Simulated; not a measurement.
## La chain started as a zigzag, moments started antiparallel: one chain at several levels of theory

Aim: how far do the period, the moment and the conductance of the La chain started as a zigzag, moments started antiparallel depend on the functional, the datasets and spin-orbit coupling, and at what cost?

Program: an electronic-structure code. Level of theory: DFT PBE, plane waves, PAW; relaxation of a chain's period, in the first sound run; inputs show where later runs differ. Results are calculated unless marked as measured.

This is a report of a sequence of runs, with most program output left out.

### 1. Set-up

The cell holds 2 atoms: 2 La. Its edges and angles: a = 9.000 Å, b = 7.500 Å, c = 6.945 Å, α = 90.0°, β = 90.0°, γ = 90.0°. Vacuum lies along a and b. The structure's axis is c.

### 2. Relaxation of atoms and period, level PBE, functional PBE

Band widths follow the bond lengths, so the chain is relaxed first. The atoms and the third cell vector are free; the box across stays fixed as vacuum. Moments are seeded so that a magnetic state can form if it lies lower. A Fermi-Dirac smearing is set since the result may be a metal. The pressure printed is a third of the stress's trace over the whole box, vacuum included; only the stress along the axis is relaxed.

input.yaml reads:

```yaml
crystal:
  lattice:
    - [9.0, 0.0, 0.0]
    - [0.0, 7.5, 0.0]
    - [0.0, 0.0, 6.9452657654]
  atoms:
    - { symbol: La, position: [0.397420464, 0.5, 0.0], spin: 1.0 }
    - { symbol: La, position: [0.602579536, 0.5, 0.5], spin: -1.0 }
magnetization:
  spin_polarized: true
kpoints:
  mp_grid: { grid: [1, 1, 12] }
scf:
  occupations: { method: fermi_dirac, width: 0.05 }
hamiltonian:
  xc: pbe
relax:
  cell: { fix: [a, b, alpha, beta, gamma] }
  max_steps: 60
```

Run with:

```console
$ dft run input.yaml --threads 4 --pin off --max-ram 8192MiB --backend cpu --events-out ev --progress --plain --runs-dir out
```

Run time: 3.7 min. Hardware: 4 threads of Intel Xeon Platinum 8375C at 2.90GHz (Ice Lake), shared host; peak memory 0.92 GiB; 8.5 min of CPU time.

Relaxation path:

```
step  energy less that of the first step (eV)  largest force component (eV/Å)  pressure (GPa)  volume (Å³)
   1                                   0.0000                          0.6244           -1.01       468.81
   2                                  -0.2489                          0.5659           -0.95       455.22
   3                                  -0.6357                          0.3710           -0.74       434.30
   4                                  -0.9018                          0.5309           -0.81       413.95
   5                                  -1.1459                          0.1549           -0.47       399.98
   6                                  -1.1603                          0.1348           -0.14       386.98
   7                                  -1.1685                          0.0161           -0.27       390.38
   8                                  -1.1686                          0.0014           -0.26       390.49
  9*                                  -1.1680                          0.0015           -0.26       390.49
```

Relaxation steps marked * repeat the geometry before them on a plane-wave basis chosen anew for their cell, so energy and pressure can jump there.

Forces are held to the 4 operations that the run works with; a distortion that breaks them can't arise in this run.

```
cell as run  before  after   change
      c (Å)   6.945  5.785  -16.7 %
```

The atoms that moved most (Å, along periodic axes as changes of fractional coordinates times the final cell, across vacuum about the mean position):

```
atom      dx     dy     dz  length
 La1   0.689  0.000  0.000   0.689
 La2  -0.689  0.000  0.000   0.689
```

The relaxed structure:

```xyz
2
Lattice="9.0000 0.0000 0.0000 0.0000 7.5000 0.0000 0.0000 0.0000 5.7850" Properties=species:S:1:pos:R:3
La    4.2657    3.7500    0.0000
La    4.7343    3.7500    2.8925
```

This step gave:

```yaml
energy_at_zero_smearing: -12495.8331 eV
cell_length_along_the_wire: 5.785 Å
```

The cell's length comes to 5.785 Å with no moment. That is -17 % against the start, more than a small adjustment.

### 3. The perfect wire, level PBE, k-mesh 1×1×14

This step: DFT PBE, plane waves, PAW; channels and complex bands of a perfect chain.

At the relaxed period the Bloch states of the perfect chain are found at each energy: those that move forward count the open channels, and those that decay describe how a disturbance dies away inside the wire itself. An energy step of 0.035 eV is under the 0.039 eV that the program asks for its thermal average at 300 K.

input.yaml reads:

```yaml
crystal:
  lattice:
    - [9.0, 0.0, 0.0]
    - [0.0, 7.5, 0.0]
    - [0.0, 0.0, 5.7850270524]
  atoms:
    - { symbol: La, position: [0.473971003, 0.5, 0.0] }
    - { symbol: La, position: [0.526028997, 0.5, 0.5] }
kpoints:
  mp_grid: { grid: [1, 1, 14] }
  band_path: { path: ["Γ", Z], npoints: 60 }
scf:
  occupations: { method: fermi_dirac, width: 0.05 }
hamiltonian:
  xc: pbe
output:
  transmission:
    e_range: [-2, 2]
    de: 0.035
    kmesh: [1, 1]
    reduced_basis: true
    leads: [[0, 0]]
  dos: { projected: true, e_range: [-6, 4] }
  write_potential: true
  write_density: true
  volumetric_format: npy
  elf: true
```

Elapsed: 95 s, on 4 threads; peak memory 0.88 GiB; 3.9 min of CPU time.

Numbers from this step:

- energy at zero smearing: -12495.8322 eV
- channels at the energy nearest the Fermi level, one spin: 4
- conductance of the lead as this run defines it: 4.000 G₀
- band gap: 0 eV

Table of open channels of the lead, one spin by energy, zero at the Fermi level:

```
energy (eV)  open channels of the lead, one spin
     -0.985                                    0
     -0.810                                    2
     -0.600                                    3
     -0.390                                    3
     -0.215                                    4
     -0.005                                    4
      0.205                                    4
      0.415                                    5
      0.590                                    6
      0.800                                    6
      1.010                                    5
      1.185                                    3
      1.395                                    3
      1.605                                    1
      1.815                                    2
```

The slowest values at each energy, most degenerate partners merged, listed up to 1.5 1/Å. Table of Im kz of the slowest decaying states by energy, zero at the Fermi level:

```
energy (eV)  decay 1 (Å⁻¹)  decay 2 (Å⁻¹)  decay 3 (Å⁻¹)  decay 4 (Å⁻¹)
    -2.0000          0.370          0.425          0.534          0.850
    -1.7550          0.338          0.379          0.466          0.806
    -1.5100          0.299          0.324          0.389          0.760
    -1.2650          0.247          0.252          0.300          0.711
    -0.9850          0.114          0.152          0.158          0.649
    -0.7400          0.589          0.663          0.874          0.960
    -0.4950          0.059          0.521          0.602          0.834
    -0.2500          0.442          0.534          0.792          0.883
    -0.0050          0.345          0.452          0.748          0.841
     0.2400          0.203          0.348          0.700          0.794
     0.4850          0.178          0.647          0.741          0.873
     0.7650          0.579          0.666          0.834          0.946
     1.0100         0.0760          0.504          0.564          0.802
     1.2550          0.309          0.437          0.476          0.492
     1.5000          0.219          0.436          0.446          0.452
     1.7450          0.321          0.375          0.403          0.481
```

The electronic bands at the labelled points (eV, zero at the Fermi level):

```
  point  band 9  band 10  band 11  band 12  band 13  band 14  band 15
      Γ   -0.92    -0.89    -0.71    -0.36     0.38     0.57     0.97
halfway   -0.78    -0.56    -0.51     0.48     0.61     0.72     0.74
      Z   -0.19    -0.19     0.26     0.26     0.36     0.36     1.00
```

Electrostatic potential energy in the ca plane at fractional y = 0.500, with atoms of La within 0.2 Å of it. With pseudopotentials it is smooth inside the atoms' cores, unlike the true potential.

Ten even steps from '0' (-46 eV) to '9' (3 eV), each cell a mean:
```
9999999999999999
9999999999999999
9999999999999999
9999999999999999
9999999999999999
9999999999999999
9999999999999999
9999998878899999
8899986445789988
5688862000488876
0258850130278741
2027750240167501
5026862000477402
0037886334788610
1368998778898752
6789999989999877
8899999999999998
9999999999999999
9999999999999999
9999999999999999
9999999999999999
9999999999999999
9999999999999999
9999999999999999
```
Columns run along c (5.8 Å; values clipped at the 3rd and 97th percentile), rows up along a (9.0 Å). Atoms in or near the plane, at fractional coordinates: La at (0.00, 0.47), La at (0.50, 0.53).

ELF in the ca plane at fractional y = 0.500, with atoms of La within 0.2 Å of it. It is the smooth field of the valence electrons, not physical close to the nuclei.

Values, 24 rows by 16 columns, each cell a mean:
```
0.15 0.11 0.07 0.05 0.04 0.05 0.07 0.10 0.11 0.08 0.06 0.04 0.04 0.06 0.09 0.13
0.18 0.15 0.12 0.10 0.08 0.07 0.07 0.08 0.08 0.07 0.07 0.07 0.09 0.10 0.13 0.17
0.20 0.20 0.20 0.19 0.16 0.12 0.08 0.06 0.06 0.07 0.09 0.14 0.18 0.20 0.20 0.20
0.19 0.23 0.30 0.32 0.27 0.16 0.08 0.05 0.04 0.06 0.11 0.22 0.30 0.32 0.27 0.21
0.17 0.24 0.36 0.43 0.36 0.20 0.08 0.03 0.03 0.05 0.12 0.28 0.41 0.41 0.30 0.20
0.12 0.21 0.38 0.48 0.40 0.20 0.07 0.03 0.02 0.04 0.11 0.29 0.46 0.46 0.30 0.16
0.07 0.15 0.34 0.47 0.39 0.19 0.09 0.06 0.06 0.07 0.12 0.28 0.45 0.43 0.24 0.10
0.05 0.10 0.27 0.41 0.36 0.23 0.24 0.33 0.36 0.29 0.22 0.28 0.40 0.37 0.18 0.06
0.17 0.19 0.26 0.34 0.34 0.39 0.62 0.77 0.80 0.72 0.51 0.34 0.35 0.31 0.22 0.17
0.64 0.59 0.44 0.31 0.32 0.58 0.80 0.76 0.71 0.79 0.74 0.43 0.30 0.36 0.52 0.63
0.75 0.80 0.67 0.34 0.27 0.64 0.72 0.31 0.16 0.52 0.76 0.45 0.25 0.48 0.77 0.79
0.27 0.61 0.72 0.39 0.23 0.60 0.68 0.24 0.09 0.46 0.73 0.40 0.24 0.56 0.73 0.43
0.04 0.44 0.72 0.44 0.23 0.53 0.78 0.67 0.59 0.75 0.73 0.34 0.27 0.61 0.68 0.19
0.44 0.70 0.76 0.46 0.27 0.41 0.67 0.76 0.76 0.74 0.57 0.31 0.31 0.62 0.78 0.57
0.83 0.80 0.64 0.39 0.32 0.32 0.33 0.37 0.37 0.35 0.32 0.32 0.33 0.49 0.73 0.82
0.63 0.51 0.35 0.30 0.38 0.34 0.17 0.08 0.07 0.11 0.24 0.39 0.34 0.30 0.41 0.58
0.14 0.13 0.15 0.27 0.43 0.41 0.21 0.08 0.05 0.12 0.30 0.45 0.37 0.20 0.13 0.13
0.03 0.05 0.12 0.28 0.46 0.46 0.27 0.13 0.10 0.18 0.37 0.49 0.39 0.20 0.07 0.03
0.02 0.04 0.12 0.29 0.44 0.44 0.30 0.18 0.15 0.22 0.37 0.46 0.38 0.21 0.08 0.03
0.03 0.05 0.12 0.24 0.36 0.37 0.29 0.21 0.19 0.23 0.33 0.38 0.31 0.19 0.08 0.04
0.05 0.06 0.11 0.17 0.24 0.26 0.23 0.21 0.20 0.22 0.25 0.25 0.21 0.14 0.08 0.05
0.07 0.07 0.08 0.10 0.12 0.15 0.17 0.18 0.19 0.18 0.16 0.13 0.11 0.09 0.08 0.07
0.09 0.08 0.06 0.05 0.06 0.07 0.11 0.15 0.16 0.13 0.09 0.06 0.05 0.06 0.07 0.09
0.12 0.09 0.05 0.04 0.04 0.05 0.07 0.12 0.13 0.10 0.06 0.04 0.04 0.04 0.07 0.11
```
Columns run along c (5.8 Å), rows up along a (9.0 Å). Atoms in or near the plane, at fractional coordinates: La at (0.00, 0.47), La at (0.50, 0.53).

Valence density in the ca plane at fractional y = 0.500, with atoms of La within 0.2 Å of it. It is the smooth field of the valence electrons, not physical close to the nuclei.

Values in e/Å³, 24 rows by 16 columns, each cell a mean:
```
0.0 0.0 0.0 0.0 0.0 0.0 0.0 0.0 0.0 0.0 0.0 0.0 0.0 0.0 0.0 0.0
0.0 0.0 0.0 0.0 0.0 0.0 0.0 0.0 0.0 0.0 0.0 0.0 0.0 0.0 0.0 0.0
0.0 0.0 0.0 0.0 0.0 0.0 0.0 0.0 0.0 0.0 0.0 0.0 0.0 0.0 0.0 0.0
0.0 0.0 0.0 0.0 0.0 0.0 0.0 0.0 0.0 0.0 0.0 0.0 0.0 0.0 0.0 0.0
0.0 0.0 0.0 0.0 0.0 0.0 0.0 0.0 0.0 0.0 0.0 0.0 0.0 0.0 0.0 0.0
0.0 0.0 0.0 0.0 0.0 0.0 0.0 0.0 0.0 0.0 0.0 0.0 0.0 0.0 0.0 0.0
0.0 0.0 0.0 0.0 0.0 0.0 0.0 0.0 0.0 0.0 0.0 0.0 0.0 0.0 0.0 0.0
0.0 0.0 0.0 0.1 0.1 0.1 0.1 0.2 0.2 0.1 0.1 0.1 0.1 0.1 0.0 0.0
0.1 0.1 0.1 0.1 0.1 0.2 0.5 0.8 0.8 0.6 0.3 0.2 0.1 0.1 0.1 0.1
0.6 0.5 0.3 0.2 0.2 0.5 1.1 1.5 1.6 1.4 0.8 0.3 0.2 0.2 0.4 0.6
1.5 1.3 0.7 0.4 0.3 0.8 1.5 1.5 1.4 1.6 1.2 0.5 0.3 0.5 1.0 1.4
1.5 1.6 1.2 0.5 0.4 0.8 1.5 1.5 1.4 1.6 1.3 0.5 0.4 0.8 1.4 1.6
1.4 1.5 1.3 0.6 0.3 0.6 1.3 1.6 1.6 1.5 1.0 0.4 0.4 0.9 1.5 1.4
1.6 1.5 1.1 0.5 0.2 0.3 0.6 0.9 1.0 0.8 0.5 0.3 0.3 0.7 1.3 1.6
1.3 1.0 0.6 0.2 0.2 0.1 0.2 0.3 0.3 0.2 0.2 0.1 0.2 0.4 0.8 1.2
0.4 0.3 0.2 0.1 0.1 0.1 0.1 0.1 0.1 0.1 0.1 0.1 0.1 0.1 0.2 0.4
0.1 0.1 0.1 0.0 0.0 0.0 0.0 0.0 0.0 0.0 0.0 0.0 0.0 0.0 0.1 0.1
0.0 0.0 0.0 0.0 0.0 0.0 0.0 0.0 0.0 0.0 0.0 0.0 0.0 0.0 0.0 0.0
0.0 0.0 0.0 0.0 0.0 0.0 0.0 0.0 0.0 0.0 0.0 0.0 0.0 0.0 0.0 0.0
0.0 0.0 0.0 0.0 0.0 0.0 0.0 0.0 0.0 0.0 0.0 0.0 0.0 0.0 0.0 0.0
0.0 0.0 0.0 0.0 0.0 0.0 0.0 0.0 0.0 0.0 0.0 0.0 0.0 0.0 0.0 0.0
0.0 0.0 0.0 0.0 0.0 0.0 0.0 0.0 0.0 0.0 0.0 0.0 0.0 0.0 0.0 0.0
0.0 0.0 0.0 0.0 0.0 0.0 0.0 0.0 0.0 0.0 0.0 0.0 0.0 0.0 0.0 0.0
0.0 0.0 0.0 0.0 0.0 0.0 0.0 0.0 0.0 0.0 0.0 0.0 0.0 0.0 0.0 0.0
```
Columns run along c (5.8 Å), rows up along a (9.0 Å). Atoms in or near the plane, at fractional coordinates: La at (0.00, 0.47), La at (0.50, 0.53).

By hand: the program gives 4.5915 × 10^14 S/m² over the cell's cross-section of 67.50 Å² = 6.750 × 10^-19 m², so one cell conducts 3.099 × 10^-4 S. Divided by G0 = 2e²/h = 7.748 × 10^-5 S this is 4.00 G0, a resistance of 3.23 kΩ.

At the computed energy nearest the Fermi level there are 4 channels a spin, and the thermal average gives 4.00 G₀.

### 4. The relaxed wire

This step: DFT r2SCAN, plane waves, PAW; relaxation of a chain's period.

The relaxation is repeated under another functional. r2SCAN also reads the kinetic-energy density; it often gives larger moments and wider gaps than PBE, at a higher cost.

input.yaml reads:

```yaml
crystal:
  lattice:
    - [9.0, 0.0, 0.0]
    - [0.0, 7.5, 0.0]
    - [0.0, 0.0, 6.9452657654]
  atoms:
    - { symbol: La, position: [0.397420464, 0.5, 0.0], spin: 1.0 }
    - { symbol: La, position: [0.602579536, 0.5, 0.5], spin: -1.0 }
magnetization:
  spin_polarized: true
kpoints:
  mp_grid: { grid: [1, 1, 12] }
scf:
  occupations: { method: fermi_dirac, width: 0.05 }
hamiltonian:
  xc: r2scan
relax:
  cell: { fix: [a, b, alpha, beta, gamma] }
  max_steps: 60
```

Elapsed: 10 min, on 4 threads; peak memory 1.8 GiB.

The run was cut off at its time limit.

The program's message: “Error: SIGTERM received: cancelled by the caller after 6 completed ionic steps”

### 5. Relaxing the period

This step: DFT LDA, plane waves, PAW; relaxation of a chain's period.

The relaxation is repeated under another functional. LDA has no gradient terms and tends to overbind, so it marks the short end of the likely bond lengths.

Changes to input.yaml since step 4:

```diff
@@ -15,3 +15,3 @@
 hamiltonian:
-  xc: r2scan
+  xc: lda
 relax:
```

The job ended after 3 min (4 threads; peak memory 0.84 GiB; 8.9 min of CPU time).

Relaxation path:

```
step  energy less that of the first step (eV)  largest force component (eV/Å)  pressure (GPa)  volume (Å³)
   1                                   0.0000                          0.7588           -1.12       468.81
   2                                  -0.3265                          0.6727           -1.06       455.88
   3                                  -0.7412                          0.4010           -0.90       438.34
   4                                  -1.2295                          0.7109           -1.11       415.89
   5                                  -1.6692                          0.2881           -0.74       395.76
   6                                  -1.7377                          0.2213           -0.02       372.98
   7                                  -1.7621                          0.0219           -0.36       379.98
   8                                  -1.7719                          0.1120           -0.38       376.69
   9                                  -1.7923                          0.1828           -0.48       370.12
  10                                  -1.8061                          0.0401           -0.35       365.32
  11                                  -1.8073                          0.0318           -0.27       361.75
  12                                  -1.8076                          0.0017           -0.28       362.76
 13*                                  -1.8073                          0.0018           -0.28       362.76
```

Relaxation steps marked * repeat the geometry before them on a plane-wave basis chosen anew for their cell, so energy and pressure can jump there.

The run keeps the 4 symmetry operations that it works with, so distortions that break them were not tested.

```
cell as run  before  after   change
      c (Å)   6.945  5.374  -22.6 %
```

The atoms that moved most (Å, along periodic axes as changes of fractional coordinates times the final cell, across vacuum about the mean position):

```
atom      dx     dy     dz  length
 La1   0.566  0.000  0.000   0.566
 La2  -0.566  0.000  0.000   0.566
```

Final coordinates:

```cif
data_structure
_symmetry_space_group_name_H-M 'P 1'
_symmetry_Int_Tables_number 1
_cell_length_a 9.0000
_cell_length_b 7.5000
_cell_length_c 5.3743
_cell_angle_alpha 90.000
_cell_angle_beta 90.000
_cell_angle_gamma 90.000
_cell_volume 362.76
loop_
_atom_site_label
_atom_site_type_symbol
_atom_site_fract_x
_atom_site_fract_y
_atom_site_fract_z
_atom_site_occupancy
La1 La 0.46035 0.50000 0.00000 1
La2 La 0.53965 0.50000 0.50000 1
```

The cell's length comes to 5.374 Å, -7.1 % against the first run, with no moment. That is -23 % against the start, more than a small adjustment.

The cell shrank by 22.6 % in its periodic edges. First to last step the energy falls by 1.807 eV, across changes of basis; the largest move, 0.57 Å, is that of La1 and 1 other atom alike.

### 6. Bands of the perfect wire, level LDA, k-mesh 1×1×15

This step: DFT LDA, plane waves, PAW; channels and complex bands of a perfect chain.

The channels are counted again under LDA, at the period that it gave.

input.yaml reads:

```yaml
crystal:
  lattice:
    - [9.0, 0.0, 0.0]
    - [0.0, 7.5, 0.0]
    - [0.0, 0.0, 5.3742749901]
  atoms:
    - { symbol: La, position: [0.460346704, 0.5, 0.0] }
    - { symbol: La, position: [0.539653296, 0.5, 0.5] }
kpoints:
  mp_grid: { grid: [1, 1, 15] }
  band_path: { path: ["Γ", Z], npoints: 60 }
scf:
  occupations: { method: fermi_dirac, width: 0.05 }
hamiltonian:
  xc: lda
output:
  transmission:
    e_range: [-2, 2]
    de: 0.035
    kmesh: [1, 1]
    reduced_basis: true
    leads: [[0, 0]]
  dos: { projected: true, e_range: [-6, 4] }
```

Wall time 62 s (4 threads); peak memory 0.85 GiB; 3 min of CPU time.

Table of open channels of the lead, one spin by energy, zero at the Fermi level:

```
energy (eV)  open channels of the lead, one spin
     -1.195                                    0
     -0.985                                    1
     -0.810                                    4
     -0.600                                    2
     -0.390                                    4
     -0.215                                    3
     -0.005                                    3
      0.205                                    4
      0.415                                    4
      0.590                                    6
      0.800                                    6
      1.010                                    5
      1.185                                    3
      1.395                                    3
      1.605                                    3
      1.815                                    2
```

At the computed energy nearest the Fermi level there are 3 channels a spin, and the thermal average gives 3.15 G₀.

(Part 1 of 2 ends here.)

[Logs are printed without paths, hosts, clocks, repeated set-up lines and the standing remarks that a program may print on its own settings, such as how far it seeks lower states.]

[Hosts, paths, dates, database ids (printed as entryN), source tags and the programs' standing remarks are cut or masked in the printed files.]
